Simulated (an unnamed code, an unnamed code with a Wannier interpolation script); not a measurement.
# From a coarse GW mesh to bands everywhere: GaN (honeycomb monolayer), part 2 of 2

Aim: the G0W0 bands of GaN (honeycomb monolayer) along the symmetry lines, with the gap off the mesh.

unnamed code; PBE, Wannier functions and G0W0, plane waves, PAW. Known limits of the many-body steps: not at the basis limit; no spin-orbit coupling.

So far. Step 3 (Wannier functions (Ga:4s Ga:4p N:2p) on 24×24×1): Near the gap the model misses directly solved bands by 0.1 meV r.m.s. and by 1 meV at most in the window tested. This tests the starting bands, not the corrections carried with them. Step 4 (G0W0 at every point of the mesh: 12×12×1 mesh, 336 …): The gap on the mesh goes from 2.15 eV to 4.19 eV, a correction of +2.03 eV.

### Step 5. Interpolating the corrections

A script adds the corrections, carried to the Wannier functions and back, to the PBE levels, along the path and on a 26×26×1 mesh.

- G0W0 gap over the zone: 4.186 eV
- valence top at: K
- conduction bottom at: Γ
- starting gap over the zone: 2.154 eV
- least direct G0W0 gap: 4.475 eV
- G0W0 gap on the mesh: 4.186 eV
- valence width, start: 6.072 eV
- valence width, G0W0: 6.181 eV
- gap by a rigid shift: 4.186 eV

Levels solved directly plus the interpolated quasiparticle correction. Limits: finite bands, cutoff and mesh; gap short on this mesh; no spin-orbit coupling. The quasiparticle bands at the labelled points (eV, zero at the valence-band top of each set):

| point | band 7 | band 8 | band 9 | band 10 |
| --- | --- | --- | --- | --- |
| Γ | -2.85 | -0.29 | -0.29 | 4.19 |
| halfway | -3.68 | -1.89 | -1.31 | 6.21 |
| M | -6.18 | -2.14 | -0.40 | 6.63 |
| halfway | -5.96 | -3.27 | -0.23 | 6.81 |
| K | -5.60 | -4.39 | 0.00 | 6.98 |
| halfway | -4.06 | -2.02 | -1.60 | 6.77 |
| Γ | -2.85 | -0.29 | -0.29 | 4.19 |

The same for PBE:

| point | band 7 | band 8 | band 9 | band 10 |
| --- | --- | --- | --- | --- |
| Γ | -2.57 | -0.30 | -0.30 | 2.15 |
| M | -6.07 | -2.08 | -0.34 | 4.77 |
| K | -5.55 | -4.24 | 0.00 | 5.07 |
| Γ | -2.57 | -0.30 | -0.30 | 2.15 |

The first set of quasiparticle bands as a text plot (rows in eV):

```
    7.1 |             ++++         +++++++++++++++++
    6.5 |           ++    +++++++++                 ++
    5.9 |       ++++                                  +++
    5.4 |     ++                                         ++
    4.8 |   ++                                             ++
    4.3 |+++                                                 ++++
    3.7 |
    3.1 |
    2.6 |
    2.0 |
    1.4 |
    0.9 |
    0.3 |
   -0.3 |*****            *********************              ****
   -0.8 | **  ****      **                     ***       *******
   -1.4 |   **    ******                          *******  **
   -2.0 |     ******  *********                     *****
   -2.5 |   ****               ***                **     *******
   -3.1 |***    **                **           ***    ***       *
   -3.6 |         **                **       **
   -4.2 |           **                *******       **
   -4.8 |                                         **
   -5.3 |             **                 **  *****
   -5.9 |               *****************  **
         Γ                   M           K                      Γ
```

Corrections by starting level (eV, on the run's own energy scale, so only their differences matter):

```
start  correction
-6.07       −1.08
-5.55       −1.02
-3.89       −1.14
-2.96       −1.12
-2.16       −1.09
-1.84       −1.22
-1.26       −1.02
-0.74       −1.10
-0.35       −1.04
 0.00       −0.97
 2.15       +1.06
 4.72       +1.09
 4.87       +0.59
 5.07       +0.94
 5.28       +1.01
 5.57       +1.12
 7.38       +1.42
```

### Step 6. PBE+SOC bands, for comparison

Spin-orbit coupling can split or shift the edges; a non-collinear run measures by how much.

This step: DFT, PBE with spin-orbit coupling, plane waves, PAW.

File input.yaml:

```yaml
crystal:
  lattice:
    - [3.2121510414, 0.0, 0.0]
    - [-1.6060755207, 2.7818044026, 0.0]
    - [0.0, 0.0, 23.2]
  atoms:
    - { symbol: Ga, position: [0.3333333333, 0.6666666667, 0.4999999338] }
    - { symbol: "N", position: [0.6666666667, 0.3333333333, 0.5000000662] }
  periodic: [true, true, false]
kpoints:
  mp_grid: { grid: [12, 12, 1] }
  band_path:
    path:
      - [0, 0, 0]
      - [0.5, 0, 0]
      - [0.3333333333333, 0.3333333333333, 0]
      - [0, 0, 0]
    npoints: 10
hamiltonian:
  xc: pbe
scf:
  occupations: { method: fermi_dirac, width: 0.02 }
  n_extra_bands: 8
magnetization:
  noncollinear: true
  spin_orbit: true
output:
  eigenvalues: true
```

The run is started by

```console
dft run input.yaml --threads 12 --pin off --max-ram 27648MiB --backend cpu --events-out ev --progress --plain --runs-dir out
```

Numbers of over 12 decimals in the logs are rounded to 6 here.

Log:

```text
[...]
non-collinear run that drives no moment, with spin-orbit: no starting moment large enough to seed its density (crystal.atoms[].spin), no starting occupations that ask for one, no magnetisation constraint and no magnetic field, so the semilocal B_xc is pinned to zero
Crystal: 2 atoms, lattice volume = 207.305 Å³
Basis set: ecut = 420 eV, 4085 PW (Γ)
Bands: 26, of which v1, the nominal top of the filled ones, is band 18 counted from 1 (17 counted from 0)
Symmetry: 12 space group operations + 12 with time reversal
[...]
k-points: 19 of 144 (time reversal used)
Projection manifold: j_resolved (fully-relativistic pseudo-atomic orbitals)
[...]
SCF iter   1: F=—  HF=-4170.132151 eV  |F-HF|=—  |Δ(HF+E_count)|=         —  Δρ=6.10e-2  dr2=1.02e1  dr2_m=0.00e0 (ungated)  ethr=3.10e-3  |M|=0.00e0 ∫|m|=0.00e0 μB  |m|>n=0.0e0 m-floor=0.0e0 τ_xc=0.0e0  β_m=0.30  ⟨swp⟩=17.9  Hψ=4766  notcnv=0
[...]
SCF iter   8: F=-4167.287296 eV  HF=-4167.287296 eV  |F-HF|=6.18e-9  |Δ(HF+E_count)|=   4.47e-8  Δρ=2.12e-6  dr2=1.10e-8  dr2_m=0.00e0 (ungated)  ethr=3.02e-10  |M|=0.00e0 ∫|m|=0.00e0 μB  |m|>n=0.0e0 m-floor=0.0e0 τ_xc=0.0e0  ⟨swp⟩=3.7  Hψ=1692  notcnv=0
SCF 1 converged in 8 iterations: F = -4167.287296 eV  dr2 = 1.10e-8
[...]
SCF converged after 8 iterations
Magnetization: |M| = 0.0000 μB,  M = (+0.0000, +0.0000, +0.0000) μB
Absolute magnetization: 0.0000 μB (∫|m|)
  site 0: m = (+0.0000, +0.0000, +0.0000) μB, |m| = 0.0000 μB  (R = 0.76 Å)
  site 1: m = (+0.0000, +0.0000, +0.0000) μB, |m| = 0.0000 μB  (R = 0.76 Å)
Free energy (F): -4167.287296 eV
[...]
Internal energy: -4167.287296 eV  (E = F + TS)
E sigma→0 (E₀):  -4167.287296 eV
Fermi energy:    -4.210808 eV
[...]
--- Band table (eV; the first three rows and the last of 19) ---
  k-point 0: bands = [... 14 lower, -5.6015, -5.6015, -5.5893, -5.5893, -3.1410, -3.1410, -0.5251 (-0.5287°), -0.5251 (-0.5287°), ... 4 higher]
  k-point 1: bands = [... 14 lower, -6.2210, -6.2210, -5.7367, -5.7367, -2.6810, -2.6810, -0.4304 (-0.4333°), -0.4304 (-0.4333°), ... 4 higher]
  k-point 2: bands = [... 14 lower, -7.4325, -7.4325, -6.1016, -6.1016, -1.8910, -1.8910, -0.1839 (-0.1852°), -0.1839 (-0.1852°), ... 4 higher]
  k-point 18: bands = [... 14 lower, -9.5715, -9.5085, -5.2989, -5.2919, -0.2286, -0.2275, 2.0795, 2.0881, ... 4 higher]
  ° read free of the cell's end (the report's vacuum.weakly_bound_levels)
```

Elapsed: 4 s, on 12 threads of Intel Xeon 6975P-C (Granite Rapids), shared host; peak memory 1.5 GiB.

This step gave:

```
filled bands         : 18
gap                  : 2.151 eV
valence top at       : K
conduction bottom at : Γ
least direct gap     : 2.448 eV
```

The gap is that of PBE.

Electronic bands along the path, in eV, zero at the top of the highest nominally filled band:

```csv
point,band 15,band 16,band 17,band 18,band 19,band 20,band 21,band 22
Γ,-0.31,-0.31,-0.30,-0.30,2.15,2.15,4.77,4.77
halfway,-1.66,-1.66,-1.27,-1.27,4.16,4.16,5.34,5.34
M,-2.08,-2.08,-0.34,-0.34,4.76,4.76,5.23,5.23
halfway,-3.18,-3.13,-0.20,-0.19,4.91,4.92,6.40,6.41
K,-4.28,-4.22,-0.01,0.00,5.06,5.06,7.37,7.38
halfway,-1.96,-1.90,-1.39,-1.39,4.74,4.75,5.39,5.39
Γ,-0.31,-0.31,-0.30,-0.30,2.15,2.15,4.77,4.77
```

### Step 7. Outcome

| Item | Value |
| --- | --- |
| PBE gap | 2.15 eV |
| G0W0 gap over the zone | 4.19 eV, indirect |
| least direct G0W0 gap, in the model | 4.48 eV |
| with the spin-orbit change | 4.18 eV |
| GW settings | 12×12×1 mesh, 336 empty bands, screening to 80 eV |
| known limits | not at the basis limit; no spin-orbit coupling |

**Reading.** The Wannier model follows the PBE bands to under 1 meV r.m.s. near the gap. The G0W0 gap over the zone is 4.19 eV, indirect, from K to Γ; on the mesh alone it is 4.19 eV, nearly the same. The valence width in the model goes from 6.07 eV to 6.18 eV. PBE+SOC gives a gap of 2.15 eV on the same path, a spin-orbit change of −0.003 eV that would bring the G0W0 gap to 4.18 eV. Bands and cutoff are finite, so the gap is not at the basis limit. The miss can reach some tenths of an eV and take either sign; the mesh is an error of its own. Beside the filled d shell of Ga, one-shot G0W0 from a semilocal start often leaves the gap short. Above the frozen window of the model the interpolated levels need not meet the computed ones, even at points of the mesh.

[Paths, hosts, dates, memory and timing lines, banners, echoed tables and standing remarks are left out of the program output.]

[Logs are printed without paths, hosts, clocks, repeated set-up lines and the standing remarks that a program may print on its own settings, such as how far it seeks lower states.]

[Runs of the session that timed out or met a known fault of the program may be left out.]

[Hosts, paths, dates, database ids (printed as entryN), source tags and the programs' standing remarks are cut or masked in the printed files.]
